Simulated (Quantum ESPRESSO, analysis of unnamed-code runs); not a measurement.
# N_C-V_Si (Si site 1) basal in SiC (P6_3mc): configuration coordinates (0/−1) (Quantum ESPRESSO), part 2 of 2

How strongly does a change of charge (0/−1) at N_C-V_Si (Si site 1) basal couple to the lattice of SiC (P6_3mc)? Model: a cell of 96 host atoms with 1 site emptied and 1 N put on a site of the host.

Quantum ESPRESSO 7.5; Quantum ESPRESSO plane-wave DFT, PBE, GBRV 1.5 PBE potentials; two charge states of a defect supercell and the line between their minima.

So far: Starting point; Relaxation at charge 0.

**3. Relaxation at charge −1**

Level of this step: Quantum ESPRESSO plane-wave DFT, PBE, GBRV 1.5 PBE potentials; relaxation of all atoms of a defect supercell at fixed charge in a uniform background (Quantum ESPRESSO).

The state with one electron more starts from the ideal cell with other random displacements.

File pw.in:

```
&CONTROL
  calculation = 'relax'
  prefix = 'pwscf'
  outdir = './tmp'
  pseudo_dir = './pseudo'
  tprnfor = .true.
  disk_io = 'low'
  nstep = 90
  forc_conv_thr = 0.00047
  etot_conv_thr = 0.0001
/
&SYSTEM
  ibrav = 0
  nat = 95
  ntyp = 3
  ecutwfc = 45
  ecutrho = 360
  nbnd = 200
  occupations = 'smearing'
  smearing = 'fd'
  degauss = 0.00073499
  nspin = 2
  starting_magnetization(1) = 0.125
  starting_magnetization(2) = 0.125
  starting_magnetization(3) = 0.1
  tot_magnetization = 2
  tot_charge = -1
  nosym = .true.
/
&ELECTRONS
  conv_thr = 1d-07
  electron_maxstep = 100
  mixing_beta = 0.3
/
&IONS
  ion_dynamics = 'bfgs'
/
ATOMIC_SPECIES
Si    28.0850 si_pbe_v1.uspp.F.UPF
C     12.0110 c_pbe_v1.2.uspp.F.UPF
N     14.0070 n_pbe_v1.2.uspp.F.UPF
CELL_PARAMETERS angstrom
   9.2789680292    5.3572145587    0.0000000000
  -9.2789680292    5.3572145587    0.0000000000
   0.0000000000    0.0000000000   10.1255594707
ATOMIC_POSITIONS crystal
Si     0.0002625336   -0.0002780875    0.5021165923
Si     0.1656726760    0.3332369338    0.4971602365
[... 42 atom lines left out ...]
C      0.3354140340    0.5023643344    0.4369858874
[... 4 atom lines left out ...]
Si     0.6655715697    0.3335755962    0.4983303426
[... 16 atom lines left out ...]
C      0.5027116287    0.3359646425    0.4364057207
[... 10 atom lines left out ...]
Si     0.5013170604    0.6649660405    0.7487614760
[... 8 atom lines left out ...]
C      0.4991339949    0.4998199288    0.6858532930
[... 3 atom lines left out ...]
N      0.6659658292    0.6686567579    0.4383048218
[... 3 atom lines left out ...]
C      0.8356921140    0.8338015933    0.9382891341
K_POINTS gamma
```

Run with:

```console
$ OMP_NUM_THREADS=1 mpirun -n 4 pw.x -in pw.in > pw.out
```

Log:

```text
[shortened: banners, details of potentials and solvers, and blank lines are left out]
[banner, memory and clock lines left out]
     gamma-point specific algorithms are used
     one sub-group per band group will be used
     bravais-lattice index     =            0
     lattice parameter (alat)  =      20.2473  a.u.
     unit-cell volume          =    6793.3555 (a.u.)^3
     number of atoms/cell      =           95
     number of atomic types    =            3
     number of electrons       =       382.00 (up: 192.00, down: 190.00)
     number of Kohn-Sham states=          200
     kinetic-energy cutoff     =      45.0000  Ry
     charge density cutoff     =     360.0000  Ry
     scf convergence threshold =      1.0E-07
     mixing beta               =       0.3000
     number of iterations used =            8  plain     mixing
     energy convergence thresh.=      1.0E-04
     force convergence thresh. =      4.7E-04
     Exchange-correlation= SLA  PW   PBE  PBE
                           (   1   4   3   4   0   0   0)
     nstep                     =           90
     crystal axes: (cart. coord. in units of alat)
               a(1) = (   0.866025   0.500000   0.000000 )
               a(2) = (  -0.866025   0.500000   0.000000 )
               a(3) = (   0.000000   0.000000   0.945040 )
     PseudoPot. # 1 for Si read from file:
     si_pbe_v1.uspp.F.UPF
     Pseudo is Ultrasoft + core correction, Zval =  4.0
[...]
PseudoPot. # 2 for C  read from file:
     c_pbe_v1.2.uspp.F.UPF
     Pseudo is Ultrasoft + core correction, Zval =  4.0
     PseudoPot. # 3 for N  read from file:
     n_pbe_v1.2.uspp.F.UPF
[...]
number of bfgs steps    =  10
     energy             old  =   -1011.5884621949 Ry
     energy             new  =   -1011.5884946817 Ry
     CASE: energy            _new < energy            _old
     new trust radius        =       0.0021356787 bohr
[...]
ATOMIC_POSITIONS (crystal)
Si               0.0001625617        0.0004621566        0.4999415231
[...]
Self-consistent Calculation
     iteration #  1     ecut=    45.00 Ry     beta= 0.30
     total energy              =   -1011.58850906 Ry
     estimated scf accuracy    <       0.00000958 Ry
     total magnetization       =     2.00 Bohr mag/cell
[...]
iteration #  8     ecut=    45.00 Ry     beta= 0.30
[...]
k = 0.0000 0.0000 0.0000 ( 17331 PWs)   bands (ev):
    -6.6647  -6.0334  -5.0779  -5.0055  -4.9023  -4.8815  -4.8758  -4.8266
[...]
k = 0.0000 0.0000 0.0000 ( 17331 PWs)   bands (ev):
    -6.6595  -6.0224  -5.0685  -4.9751  -4.8969  -4.8752  -4.8706  -4.7920
[...]
the spin up/dw Fermi energies are    10.7064   10.0824 ev
!    total energy              =   -1011.58850975 Ry
     estimated scf accuracy    <          2.7E-10 Ry
[...]
total magnetization       =     2.00 Bohr mag/cell
     absolute magnetization    =     2.20 Bohr mag/cell
     convergence has been achieved in   8 iterations
     Forces acting on atoms (cartesian axes, Ry/au):
     atom    1 type  1   force =    -0.00015353    0.00013091   -0.00005764
[...]
Total force =     0.002226     Total SCF correction =     0.000030
[...]
bfgs converged in  12 scf cycles and  11 bfgs steps
[...]
End of BFGS Geometry Optimization
     Final energy             =   -1011.5885097470 Ry
[...]
ATOMIC_POSITIONS (crystal)
Si               0.0001625617        0.0004621566        0.4999415231
```

Step by step:

```csv
step,energy less that of the first step (eV)
0,0.0000
1,-1.2075
2,-1.5844
3,-1.7032
4,-1.7941
5,-1.8284
6,-1.8447
7,-1.8540
8,-1.8567
9,-1.8577
10,-1.8582
11,-1.8584
```

The atoms that moved most (Å):

| atom | dx | dy | dz | length |
| --- | --- | --- | --- | --- |
| N91 | 0.022 | 0.258 | -0.109 | 0.281 |
| C45 | -0.150 | -0.123 | -0.045 | 0.199 |
| C67 | 0.144 | -0.127 | -0.039 | 0.196 |
| C87 | 0.003 | -0.013 | 0.183 | 0.184 |
| Si73 | 0.057 | 0.021 | -0.053 | 0.081 |
| Si76 | -0.003 | 0.027 | 0.053 | 0.059 |
| Si74 | -0.053 | 0.012 | -0.018 | 0.057 |
| C84 | 0.016 | 0.024 | 0.048 | 0.056 |

Levels next to the filling edge at the end (bands from 1, the run's own zero):

```csv
spin,band,energy (eV),filled by count
up,188,8.898,yes
up,189,8.975,yes
up,190,9.172,yes
up,191,9.518,yes
up,192,9.532,yes
up,193,11.370,no
up,194,11.375,no
up,195,11.495,no
up,196,11.550,no
up,197,11.601,no
down,186,8.539,yes
down,187,8.961,yes
down,188,9.032,yes
down,189,9.055,yes
down,190,9.525,yes
down,191,10.510,no
down,192,10.511,no
down,193,11.373,no
down,194,11.380,no
down,195,11.512,no
```

First to last step the energy falls by 1.858 eV; the largest move, 0.28 Å, is that of N91.

**4. Single points along the line**

The straight line between the two minima reduces the change of structure to one coordinate; points past both ends test how harmonic the wells are.

R(λ) = R₀ + λ (R₁ − R₀), centre of mass held: λ = 0 is the minimum of charge −1, λ = 1 that of charge 0. One of the runs, charge 0 at λ = 0:

File pw.in:

```
&CONTROL
  calculation = 'scf'
  prefix = 'pwscf'
  outdir = './tmp'
  pseudo_dir = './pseudo'
  tprnfor = .true.
  disk_io = 'low'
/
&SYSTEM
  ibrav = 0
  nat = 95
  ntyp = 3
  ecutwfc = 45
  ecutrho = 360
  nbnd = 199
  occupations = 'smearing'
  smearing = 'fd'
  degauss = 0.00073499
  nspin = 2
  starting_magnetization(1) = 0.125
  starting_magnetization(2) = 0.125
  starting_magnetization(3) = 0.1
  tot_magnetization = 1
  nosym = .true.
/
&ELECTRONS
  conv_thr = 1d-07
  electron_maxstep = 100
  mixing_beta = 0.3
  startingpot = 'file'
  startingwfc = 'file'
/
ATOMIC_SPECIES
Si    28.0850 si_pbe_v1.uspp.F.UPF
C     12.0110 c_pbe_v1.2.uspp.F.UPF
N     14.0070 n_pbe_v1.2.uspp.F.UPF
CELL_PARAMETERS angstrom
   9.2789680292    5.3572145587    0.0000000000
  -9.2789680292    5.3572145587    0.0000000000
   0.0000000000    0.0000000000   10.1255594707
ATOMIC_POSITIONS crystal
Si     0.0001625617    0.0004621566    0.4999415231
Si     0.1667907413    0.3334661905    0.5004261210
[... 42 atom lines left out ...]
C      0.3158691919    0.4989485074    0.4325145166
[... 4 atom lines left out ...]
Si     0.6651875090    0.3341657367    0.5003849469
[... 16 atom lines left out ...]
C      0.4986578655    0.3163407184    0.4325494614
[... 11 atom lines left out ...]
Si     0.6645158643    0.4993479410    0.7479885025
[... 7 atom lines left out ...]
C      0.4980876932    0.4984064236    0.7039500622
[... 3 atom lines left out ...]
N      0.6912299617    0.6915406812    0.4275683671
[... 3 atom lines left out ...]
C      0.8325816625    0.8329674029    0.9377806266
K_POINTS gamma
```

Log:

```text
[shortened: banners, details of potentials and solvers, and blank lines are left out]
[banner, memory and clock lines left out]
     gamma-point specific algorithms are used
     one sub-group per band group will be used
     bravais-lattice index     =            0
     lattice parameter (alat)  =      20.2473  a.u.
     unit-cell volume          =    6793.3555 (a.u.)^3
     number of atoms/cell      =           95
     number of atomic types    =            3
     number of electrons       =       381.00 (up: 191.00, down: 190.00)
     number of Kohn-Sham states=          199
     kinetic-energy cutoff     =      45.0000  Ry
     charge density cutoff     =     360.0000  Ry
     scf convergence threshold =      1.0E-07
     mixing beta               =       0.3000
     number of iterations used =            8  plain     mixing
     Exchange-correlation= SLA  PW   PBE  PBE
                           (   1   4   3   4   0   0   0)
     crystal axes: (cart. coord. in units of alat)
[...]
total energy              =   -1011.73242682 Ry
     estimated scf accuracy    <       1.66093330 Ry
     total magnetization       =     1.00 Bohr mag/cell
[...]
iteration # 13     ecut=    45.00 Ry     beta= 0.30
[...]
k = 0.0000 0.0000 0.0000 ( 17331 PWs)   bands (ev):
    -6.7157  -6.0191  -5.0400  -5.0066  -4.8624  -4.8323  -4.8258  -4.8236
[...]
k = 0.0000 0.0000 0.0000 ( 17331 PWs)   bands (ev):
    -6.7016  -6.0102  -5.0466  -4.9907  -4.8230  -4.8229  -4.8224  -4.8064
[...]
the spin up/dw Fermi energies are     9.4409    9.4409 ev
!    total energy              =   -1012.29874024 Ry
     estimated scf accuracy    <       0.00000009 Ry
[...]
total magnetization       =     1.00 Bohr mag/cell
     absolute magnetization    =     2.70 Bohr mag/cell
     convergence has been achieved in  13 iterations
     Forces acting on atoms (cartesian axes, Ry/au):
     atom    1 type  1   force =    -0.00015209   -0.00079567    0.00310016
[...]
Total force =     0.098929     Total SCF correction =     0.000300
```

Energies over each state's relaxed minimum (eV):

| λ | Q (amu½ Å) | charge 0 | charge −1 |
| --- | --- | --- | --- |
| -0.4 | -0.203 | 0.1958 | 0.0170 |
| 0 | 0.000 | 0.1003 | 0.0000 |
| 0.5 | 0.254 | 0.0251 | 0.0259 |
| 1 | 0.508 | 0.0000 | 0.1036 |
| 1.4 | 0.711 | 0.0162 | 0.2029 |

**5. Configuration-coordinate diagram**

Each curve is fitted by a parabola E = ½ Ω² Q² through its minimum; S = relaxation energy / ħΩ.

ΔQ = 0.508 amu½ Å, ΔR = 0.109 Å, modal mass 21.6 amu.

```csv
state,ħΩ (meV),relaxation energy (eV),S,largest miss (meV)
charge 0,57.0,0.100,1.76,0.3
charge −1,58.0,0.104,1.79,0.4
```

**6. Summary of results**

```yaml
delta_q: 0.51 amu½ Å
relaxation_energy_of_charge_0: 0.10 eV
relaxation_energy_of_charge_minus_1: 0.10 eV
huang_rhys_factor_of_charge_minus_1: 1.8
```

**Reading.** The change of charge moves the atoms by ΔQ = 0.51 amu½ Å, and the cell's lattice takes up 0.10 eV (charge 0) and 0.10 eV (charge −1). From the minimum of charge −1 to that of charge 0 the largest moves are 0.03 to 0.04 Å, by 3 C and 5 Si atoms, 2.1 to 3.1 Å from the defect's centre. These are differences at fixed charge from uncorrected cell energies; ions beyond the cell can't answer, so in an ionic host they are too small. A state holds opposite spins on neighbouring atoms (absolute moment well over the net one), so it is no pure spin state, and other spins weren't tried. No level is placed here, since that needs the host's edges and a correction. Limits: one start from small random displacements, which can miss a deeper distorted minimum; one cell of 95 atoms at the zone centre, images 10.1 Å apart; that one point can miss the host's band edges, so a level near an edge may be bound by the sampling alone; PBE makes the gap too small and tends to spread out bound carriers.

[Logs are printed without paths, hosts, clocks, repeated set-up lines and the standing remarks that a program may print on its own settings, such as how far it seeks lower states.]

[Hosts, paths, dates, database ids (printed as entryN), source tags and the programs' standing remarks are cut or masked in the printed files.]
